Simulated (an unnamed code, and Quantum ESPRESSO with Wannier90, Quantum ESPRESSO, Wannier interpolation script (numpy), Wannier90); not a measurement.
**free-standing square Rh monolayer, spacing 2.904 A: Hall conductivities by two programs**

Aim: run one cell of free-standing square Rh monolayer, spacing 2.904 A through two programs and see how far the Hall conductivities agree.

Calculated with the unnamed code, and Quantum ESPRESSO with Wannier90; PBE, plane waves, spinors with spin–orbit coupling; Wannier interpolation.

## 1. Starting point

The cell holds 1 atom: 1 Rh. Cell: a = 2.904 Å, b = 2.904 Å, c = 14.000 Å, α = 90.0°, β = 90.0°, γ = 90.0°. model lattice. Vacuum lies along c.

 

## 2. The state with spin–orbit coupling, the unnamed code

Anomalous and spin Hall currents need spin–orbit coupling here, so the states are spinors from the start. The run fixes the density and the energy scale for the windows of the Wannier step. With the coupling on, the direction of the moments lowers the symmetry and decides which components may be finite. A path through the zone is solved too, as a test for the model.

Starting order: parallel moments, majority spin along (0.00, 0.00, 1.00).

The input, input.yaml:

```yaml
crystal:
  lattice:
    - [2.904, 0.0, 0.0]
    - [0.0, 2.904, 0.0]
    - [0.0, 0.0, 14.0]
  atoms:
    - { symbol: Rh, position: [0.0, 0.0, 0.5], spin: 1.0, spin_axis: [0.0, 0.0, 1.0] }
kpoints:
  mp_grid: { grid: [7, 7, 1] }
  band_path:
    path: [[0.0, 0.0, 0.0], [0.0, 0.5, 0.0], [0.5, 0.5, 0.0], [0.0, 0.0, 0.0]]
    npoints: 15
scf:
  occupations: { method: fermi_dirac, width: 0.05 }
  n_extra_bands: 11
  max_iter: 120
hamiltonian:
  xc: pbe
  pseudopotentials: { kind: nc_fr }
magnetization:
  noncollinear: true
  spin_orbit: true
basis:
  ecutwfc: 960.0
output:
  write_bands: true
  eigenvalues: true
checkpoint:
  write: ck
```

The run is started by

```bash
$ dft run input.yaml --threads 2 --pin off --max-ram 6144MiB --backend cpu --events-out ev --progress --plain --runs-dir out
```

Numbers of over 12 decimals in the logs are rounded to 6 here.

Output:

```text
Warning: basis.ecutwfc = 960 eV is below the records' recommended 1197.300995 eV, and the density's cutoff is lower with it unless basis.ecutrho_ratio is high enough to keep the records' density cutoff: compare with a run at a higher cutoff
scf.n_extra_bands = 11 over 17 filled bands (N_el = 17.0): the run solves 28 bands
Engine: dft, aarch64-unknown-linux-gnu
Pseudopotentials: kind: nc_fr
[...]
k-point 0: bands = [... 13 lower, -3.0382, -2.7905, -2.5118, -2.4142, -1.7108, -1.5235, -1.0263, -0.0254, ... 7 higher]
  k-point 1: bands = [... 13 lower, -3.3241, -2.8605, -2.6106, -2.4128, -2.1310, -1.5775, -1.2440, 0.5647, ... 7 higher]
  k-point 2: bands = [... 13 lower, -2.8600, -2.8177, -2.7867, -2.7710, -2.0711, -1.6899, -1.5245, 1.9071, ... 7 higher]
  k-point 9: bands = [... 13 lower, -2.8655, -2.8251, -1.7469, -1.6686, -0.8873, 2.7773, 3.1295, 4.7238, ... 7 higher]
[key lines of the parts left out:]
SCF converged after 12 iterations
Magnetization: |M| = 1.6551 μB,  M = (-0.0000, -0.0000, +1.6551) μB
Free energy (F): -3188.548655 eV
Fermi energy:    -2.050506 eV
```

Run time: 34 s. Hardware: 2 threads of Arm Neoverse V2, shared host; peak memory 0.82 GiB.

Numbers from this step:

```yaml
fermi_energy: -2.051 eV
magnetization: 1.655 μB
```

The run ends ferromagnetic, in the typed pattern.

The cutoff lies under the one recommended for these potentials, to save time; total energies need not be converged at it.

## 3. Wannier functions

Hall sums need up to millions of k-points, far too many to solve directly. Wannier functions carry the Hamiltonian from a coarse mesh to any point. States in the frozen window are kept exactly on the mesh, and the wide outer window gives the s and p orbitals states to project on.

Trial orbitals: Rh 5s, Rh 5p and Rh 4d (18 spinor functions). The windows are counted from the Fermi energy of the run before: outer to 38.0 eV above it, frozen to 3.0 eV.

input.yaml, the sections that differ from step 2:

```yaml
kpoints:
  mp_grid: { grid: [7, 7, 1] }
checkpoint:
  read: ck
  post_process_only: true
output:
  wannier:
    kmesh: [5, 5, 1]
    projections:
      - { species: Rh, l: s, shell: 5 }
      - { species: Rh, l: p, shell: 5 }
      - { species: Rh, l: d, shell: 4 }
    seedname: w
    disentanglement: { window: [-5.72, 35.95], frozen_window: [-5.72, 0.95] }
# crystal, scf, hamiltonian, magnetization, basis: as in step 2
```

Output:

```text
[...]
Rh: the file doesn't list 5p, so it is added from the neutral free atom
[...]
Crystal: 1 atoms, lattice volume = 118.065 Å³
Basis set: ecut = 960 eV, 8039 PW (Γ)
Bands: 28, of which v1, the nominal top of the filled ones, is band 17 counted from 1 (16 counted from 0)
Symmetry: 8 space group operations + 8 with time reversal
[...]
k-points: 10 of 49 (time reversal used)
[...]
--- Band table (eV; the first three rows and the last of 10) ---
  k-point 0: bands = [... 13 lower, -3.0382, -2.7905, -2.5118, -2.4142, -1.7108, -1.5235, -1.0263, -0.0254, ... 7 higher]
  k-point 1: bands = [... 13 lower, -3.3241, -2.8605, -2.6106, -2.4128, -2.1310, -1.5775, -1.2440, 0.5647, ... 7 higher]
  k-point 2: bands = [... 13 lower, -2.8600, -2.8177, -2.7867, -2.7710, -2.0711, -1.6899, -1.5245, 1.9071, ... 7 higher]
  k-point 9: bands = [... 13 lower, -2.8655, -2.8251, -1.7469, -1.6686, -0.8873, 2.7773, 3.1295, 4.7238, ... 7 higher]
[key lines of the parts left out:]
Magnetization: |M| = 1.6551 μB,  M = (+0.0000, +0.0000, +1.6551) μB
Free energy (F): -3188.548655 eV
Fermi energy:    -2.050506 eV
```

The job ended after 4.9 min (2 threads; peak memory 2 GiB).

The run wrote the overlaps, projections and energies for the next step.

## 4. Berry-phase sums

Now the model is summed over the zone. Several meshes show the convergence; the finer ones use the symmetry of the state to skip equivalent points.

A script picks the subspace from the projections, lowers the spread by a short descent, and takes spin and orbital operators from the orthonormalised projections. Pairs of states closer than 0.02 eV are damped in the spin and orbital sums (the key broadening serves the optics alone). Meshes are rounded to multiples of the Wannier mesh, and the results are averaged over the point group, which imposes its zeros and equalities. The tops of the windows are set anew from the energies on the Wannier mesh. The key l_leaves_out drops the listed p shells from the orbital operator. The cell holds 14.0 Å along the normal, vacuum included. Logs give S/cm of that cell; tables and results give the sheet's conductance, and components with a current or field along the normal have no meaning. The axis is that of the majority spin, which the programs print as a positive magnetization.

The input, berry.in:

```
seed = w
model = projections
fermi_energy = -2.05051
temperature = 300
threads = 2
electrons = 9
moments = -0.000 0.000 1.342
meshes = 55 55 1  120 120 1  180 180 1
reduce_mesh = true
outer_window = -5.72 35.66
frozen_window = -5.72 0.95
subspace_iterations = 15
spread_steps = 150
start = atomic
l_leaves_out = 2  # p shells of the metals
broadening = 0.2
plane = -0.5 -0.5 -0.0  1 0 0  0 1 0
plane_points = 61
node_window = 0.2
node_mesh = 14
tight_binding_limit = true
bands_file = bands.tsv
path = 0 0 0  0 0.5 0  0.5 0.5 0  0 0 0
check_window = 1.5
```

The run is started by

```bash
$ python berry.py berry.in
```

Output:

```text
Wannier interpolation of Berry-phase quantities

 bands 138, functions 18, k-points 25 (5 5 1), neighbours 6
 states in the outer window: 110 to 129; frozen: 10 to 14
 subspace: Omega_I = 15.4623 A^2 after 15 iterations; least singular value of the projections 9.31e-02; spread descent 43 steps; share on the trial orbitals 0.9346
 total spread 25.7442 A^2
   n      centre (A)                     spread (A^2)
   1    0.0000    0.0000    7.0000     1.9846
   2    0.0000    0.0000    7.0003     1.9906
   3    0.0000    0.0000    7.0000     2.3973
   4    0.0000    0.0000    6.9997     2.4586
   5    0.0000    0.0000    7.0000     2.1062
   6    0.0000    0.0000    7.0000     2.1577
[...]
sums are averaged over 16 operations of the point group (8 with time reversal)
 Fermi level of the model for 9 electrons at 300 K: -2.0274 eV (+23 meV from the typed one)

 bands on the path within 1.5 eV of the Fermi level: miss against the run's own, r.m.s. 7.5 meV, largest 47 meV (645 levels)
 model ready after 3 s

 anomalous Hall conductivity at the Fermi level (S/cm)
   mesh            T = 0: yz          zx          xy    |  T: yz          zx          xy       seconds   points summed
   55   55    1          0.0         0.0       310.6  |         0.0         0.0       285.7       0.8      3025
  120  120    1          0.0         0.0       326.1  |         0.0         0.0       280.9       0.6      2275
  180  180    1          0.0         0.0       321.7  |         0.0         0.0       278.1       1.2      4750
 mesh 55 55 1: spin Hall z:xy x:yz y:zx     117.5      -0.4      -2.1; orbital     448.1    -241.4    -139.0; Nernst   0.000   0.000   1.585
 mesh 120 120 1: spin Hall z:xy x:yz y:zx     113.4      -0.4      -2.0; orbital     451.1    -241.4    -139.3; Nernst   0.000   0.000   1.652
 mesh 180 180 1: spin Hall z:xy x:yz y:zx     112.3      -0.4      -2.0; orbital     450.2    -241.4    -139.4; Nernst   0.000   0.000   1.690
 without the off-diagonal position elements, mesh 120 120 1, at T:         0.0         0.0       283.7
 largest part removed by the averaging on the shifted mesh 55 55 1 (noise of model and mesh): ahc 0, shc 0, ohc 1

 at the Fermi level, T = 300 K: states below 9.000, density of states 2.645 /eV a cell
 anomalous Nernst conductivity yz zx xy (A/(m K)):     0.000     0.000     1.690
 plasma energies xx yy zz (eV):    3.250    3.250    0.000
 spin moment of the model (muB):    0.000    0.000    1.571
 orbital moment about the atoms (muB):   0.0000   0.0000   0.2711
 spin Hall conductivity ((hbar/e) S/cm); rows current, columns field
   x         0.0        0.0        0.0
             0.0        0.0       -0.4
             0.0        2.0        0.0
   y         0.0        0.0        0.4
             0.0        0.0        0.0
            -2.0        0.0        0.0
   z         0.0      112.3        0.0
          -112.3        0.0        0.0
             0.0        0.0        0.0
 orbital (atom-centred) Hall conductivity ((hbar/e) S/cm); rows current, columns field
   x         0.0        0.0        0.0
             0.0        0.0     -241.4
             0.0      139.4        0.0
   y         0.0        0.0      241.4
             0.0        0.0        0.0
          -139.4        0.0        0.0
   z         0.0      450.2        0.0
          -450.2        0.0        0.0
             0.0        0.0        0.0
[...]
curvature map on 61 x 61 points: largest |Omega| x y z (A^2)        0.0        0.0      576.6

 touching points of neighbouring bands within 0.2 eV: 8 found (0 s; the search isn't exhaustive)
    k (fractional)              lower band  E-EF (eV)  Chern number
   0.1545  -0.4870   0.0000        9       0.174 line or unresolved
  -0.4870   0.1545   0.0000        9       0.174 line or unresolved
   0.2890   0.1590   0.0000        9      -0.157 line or unresolved
   0.1590   0.2890   0.0000        9      -0.157 line or unresolved
  -0.2048   0.3154   0.0000        9      -0.115 line or unresolved
   0.3153  -0.2049   0.0000        9      -0.115 line or unresolved
  -0.0421  -0.3464   0.0000        9       0.058 line or unresolved
  -0.3464  -0.0421   0.0000        9       0.058 line or unresolved

 done after 7 s
```

Wall time 7.1 s (2 threads); peak memory 0.26 GiB; 10 s of CPU time.

Counting electrons on the dense mesh moves the Fermi energy by +23 meV from the typed one; the mesh and smearing of the self-consistent run and the miss of the model all enter. All sums of the script use the moved value.

The model follows the run's bands within 1.5 eV of the Fermi energy to 7.5 meV r.m.s. and 47 meV at worst, inside the 50 and 400 meV that were set as limits.

On the meshes from coarse to fine the Hall conductance at 300 K reads 1.032, 1.015 and 1.005 e²/h. The last step changes it by about 1 %, so at the Fermi energy the sum has settled for this model.

On the meshes from coarse to fine the spin Hall component z:xy at 300 K reads 0.425, 0.410 and 0.406 (hbar/e) e²/h. The last step changes it by under 1 %, so at the Fermi energy the sum has settled for this model.

T = 300 K, mesh [180, 180, 1]. Table of anomalous Hall conductivity, xy by shift of the Fermi energy, zero at the neutral filling:

shift of the Fermi energy (eV), anomalous Hall conductivity, xy (e²/h) and a bar from the least value:
```
    -1.50      -0.07 ####################
    -1.40      -1.14 ##############
    -1.30      -1.85 ##########
    -1.20      -2.06 #########
    -1.10      -2.43 #######
    -1.00      -3.76 
    -0.90      -3.26 ###
    -0.80      -3.03 ####
    -0.65      -0.82 ################
    -0.55      -0.70 #################
    -0.45      -0.52 ##################
    -0.35       0.20 #####################
    -0.25       0.62 ########################
    -0.15       1.14 ###########################
    -0.05       1.33 ############################
     0.00       1.00 ##########################
     0.05       0.52 #######################
     0.15       1.08 ##########################
     0.25       1.78 ##############################
     0.35       1.08 ##########################
     0.45       0.64 ########################
     0.55       0.39 ######################
     0.65       0.15 #####################
     0.80       0.09 #####################
     0.90       0.08 #####################
     1.00       0.07 #####################
     1.10       0.06 #####################
     1.20       0.06 #####################
     1.30       0.05 #####################
     1.40       0.05 #####################
     1.50       0.04 #####################
```

T = 300 K, mesh [180, 180, 1]. The spin Hall conductivity, z:xy by shift of the Fermi energy, zero at the neutral filling:

| shift of the Fermi energy (eV) | spin Hall conductivity, z:xy ((hbar/e) e²/h) |
| --- | --- |
| -1.50 | -0.232 |
| -1.40 | -0.156 |
| -1.30 | -0.422 |
| -1.20 | -0.512 |
| -1.10 | -0.356 |
| -1.00 | -0.083 |
| -0.90 | 0.33 |
| -0.80 | 0.389 |
| -0.65 | -0.066 |
| -0.55 | -0.21 |
| -0.45 | -0.021 |
| -0.35 | 0.203 |
| -0.25 | 0.307 |
| -0.15 | 0.398 |
| -0.05 | 0.526 |
| 0.00 | 0.406 |
| 0.05 | 0.198 |
| 0.15 | 0.434 |
| 0.25 | 0.739 |
| 0.35 | 0.413 |
| 0.45 | 0.092 |
| 0.55 | -0.051 |
| 0.65 | 0.078 |
| 0.80 | 0.092 |
| 0.90 | 0.087 |
| 1.00 | 0.082 |
| 1.10 | 0.077 |
| 1.20 | 0.073 |
| 1.30 | 0.069 |
| 1.40 | 0.066 |
| 1.50 | 0.063 |

## 5. Self-consistent run, Quantum ESPRESSO

The second program starts from the same cell and the same pattern of moments (typed as fractions of the valence charge, somewhat larger).

Starting order: parallel moments, majority spin along (0.00, 0.00, 1.00).

The input, scf.in:

```
&control
  calculation = 'scf', prefix = 'w', outdir = './tmp', pseudo_dir = './pseudo'
/
&system
  ibrav = 0, nat = 1, ntyp = 1
  ecutwfc = 90
  occupations = 'smearing', smearing = 'fd', degauss = 0.003675
  nbnd = 29
  noncolin = .true., lspinorb = .true.
  starting_magnetization(1) = 0.088, angle1(1) = 0.0000, angle2(1) = 0.0000
/
&electrons
  conv_thr = 1e-09, mixing_beta = 0.2, mixing_mode = 'plain', electron_maxstep = 100
/
CELL_PARAMETERS angstrom
 2.90400000 0.00000000 0.00000000
 0.00000000 2.90400000 0.00000000
 0.00000000 0.00000000 14.00000000
ATOMIC_SPECIES
 Rh 1.0 Rh.upf
ATOMIC_POSITIONS crystal
 Rh 0.00000000 0.00000000 0.50000000
K_POINTS automatic
 7 7 1 0 0 0
```

The run is started by

```bash
$ OMP_NUM_THREADS=1 mpirun -n 2 pw.x -nk 2 -in scf.in > scf.out
```

Output:

```text
[excerpt: banner, timings and solver notes left out]
Program PWSCF v.7.5 starts
     bravais-lattice index     =            0
     lattice parameter (alat)  =       5.4878  a.u.
     unit-cell volume          =     796.7423 (a.u.)^3
     number of atoms/cell      =            1
     number of atomic types    =            1
     number of electrons       =        17.00
     number of Kohn-Sham states=           29
[...]
Called by *egterg:
     Called by h_psi:
     General routines
     Parallel routines
=------------------------------------------------------------------------------=
   JOB DONE.
=------------------------------------------------------------------------------=
=------------------------------------------------------------------------------=
   JOB DONE.
=------------------------------------------------------------------------------=
[key lines of the parts left out:]
total magnetization       =     0.00    -0.00     1.66 Bohr mag/cell
!    total energy              =    -234.35834241 Ry
the Fermi energy is    -2.0512 ev
convergence has been achieved in  15 iterations
```

Read from the output:

| Item | Value |
| --- | --- |
| Fermi energy | -2.051 eV |
| magnetization | 0, 0, 1.66 μB |
| absolute magnetization | 1.67 μB |

The run ends ferromagnetic, in the typed pattern.

## 6. Non-self-consistent run

This interface needs every point of a uniform mesh, without symmetry, and many empty states for the outer window.

The input, nscf.in:

```
&control
  calculation = 'nscf', prefix = 'w', outdir = './tmp', pseudo_dir = './pseudo', verbosity = 'low'
/
&system
  ibrav = 0, nat = 1, ntyp = 1
  ecutwfc = 90
  occupations = 'smearing', smearing = 'fd', degauss = 0.003675
  nbnd = 89
  noncolin = .true., lspinorb = .true.
  starting_magnetization(1) = 0.088, angle1(1) = 0.0000, angle2(1) = 0.0000
  nosym = .true., noinv = .true.
/
&electrons
  conv_thr = 1e-09, mixing_beta = 0.2, mixing_mode = 'plain', electron_maxstep = 100, diago_full_acc = .true.
/
CELL_PARAMETERS angstrom
 2.90400000 0.00000000 0.00000000
 0.00000000 2.90400000 0.00000000
 0.00000000 0.00000000 14.00000000
ATOMIC_SPECIES
 Rh 1.0 Rh.upf
ATOMIC_POSITIONS crystal
 Rh 0.00000000 0.00000000 0.50000000
K_POINTS crystal
25
 0.0000000000 0.0000000000 0.0000000000 0.04000000
 0.0000000000 0.2000000000 0.0000000000 0.04000000
 0.0000000000 0.4000000000 0.0000000000 0.04000000
 ... (the rest of the uniform mesh)
```

The run is started by

```bash
$ OMP_NUM_THREADS=1 mpirun -n 2 pw.x -nk 2 -in nscf.in > nscf.out
```

Output:

```text
[excerpt: banner, timings and solver notes left out]
[banner, memory and clock lines left out]
     bravais-lattice index     =            0
     lattice parameter (alat)  =       5.4878  a.u.
     unit-cell volume          =     796.7423 (a.u.)^3
     number of atoms/cell      =            1
     number of atomic types    =            1
     number of electrons       =        17.00
     number of Kohn-Sham states=           89
     kinetic-energy cutoff     =      90.0000  Ry
     charge density cutoff     =     360.0000  Ry
[...]
19.2882  19.5268  19.6876  19.7747  19.7779  19.8607  19.8632  19.9404
    20.7866  20.8457  20.9488  21.1341  21.7169  21.8326  22.3330  22.4639
    22.6720  22.7261  24.1208  24.2898  24.3787  24.5368  25.0968  25.2880
    25.3202  25.3533  25.4077  25.5090  26.1035  26.2090  26.3008  26.3218
    26.5685
     the Fermi energy is    -2.0023 ev
     (compare with:    -2.0512 eV, computed in scf)
     XML data file, pseudopotentials, collected wavefunctions
```

## 7. Overlaps, projections and spin matrices

Overlaps between neighbouring points give spreads and the position operator; the spin matrices serve the spin current.

The input, pw2wan.in:

```
&inputpp
  outdir = './tmp', prefix = 'w', seedname = 'w'
  write_mmn = .true., write_amn = .true., write_spn = .true., spn_formatted = .true.
/
```

The run is started by

```bash
$ OMP_NUM_THREADS=1 mpirun -n 2 pw2wannier90.x -in pw2wan.in > pw2wannier90.out
```

Output:

```text
[excerpt: banner, timings and solver notes left out]
[banner, memory and clock lines left out]
     Reading nscf_save data
     ./tmp/w.save/
     IMPORTANT: XC functional enforced from input :
     Exchange-correlation= PBE
                           (   1   4   3   4   0   0   0)
     Any further DFT definition will be discarded
     Please, verify this is what you really want
     Reading collected, re-writing distributed wavefunctions
      Spin CASE ( non-collinear )
  Wannier mode is: standalone
  -----------------
  *** Reading nnkp
  -----------------
[...]
0.000000    0.000000    2.410468  1  1  1    1.000000
[... cut ...]
  *** Compute  A projections
  Number of local k points =       25
  AMN calculated
  ---------------
  *** Compute  M
  ---------------
  Number of local k points =       25
  MMN calculated
  ------------------
  *** Compute  Spin
  ------------------
  Number of local k points =       25
  SPIN calculated
  *** Orbital terms are not computed
  *** SHC terms are not computed
  ----------------
  *** Write bands
  ----------------
  *** Plot info is not printed
  *** Parity info is not printed
  ------------
  *** Stop pp
  ------------
     Internal routines:
     Internal routines:
```

[end of part 1 of 2]

[Logs and program files are shortened in this print: banners, set-up blocks, solver, clock and traceback lines can be left out without a mark of their own.]

[Logs are printed without paths, hosts, clocks, repeated set-up lines and the standing remarks that a program may print on its own settings, such as how far it seeks lower states.]

[Hosts, paths, dates, database ids (printed as entryN), source tags and the programs' standing remarks are cut or masked in the printed files.]

[Where a cell is said to come from a database of computed structures, the database is the Materials Project.]

[Lattice constants of own cells that a recipe calls measured were typed without a cited source.]
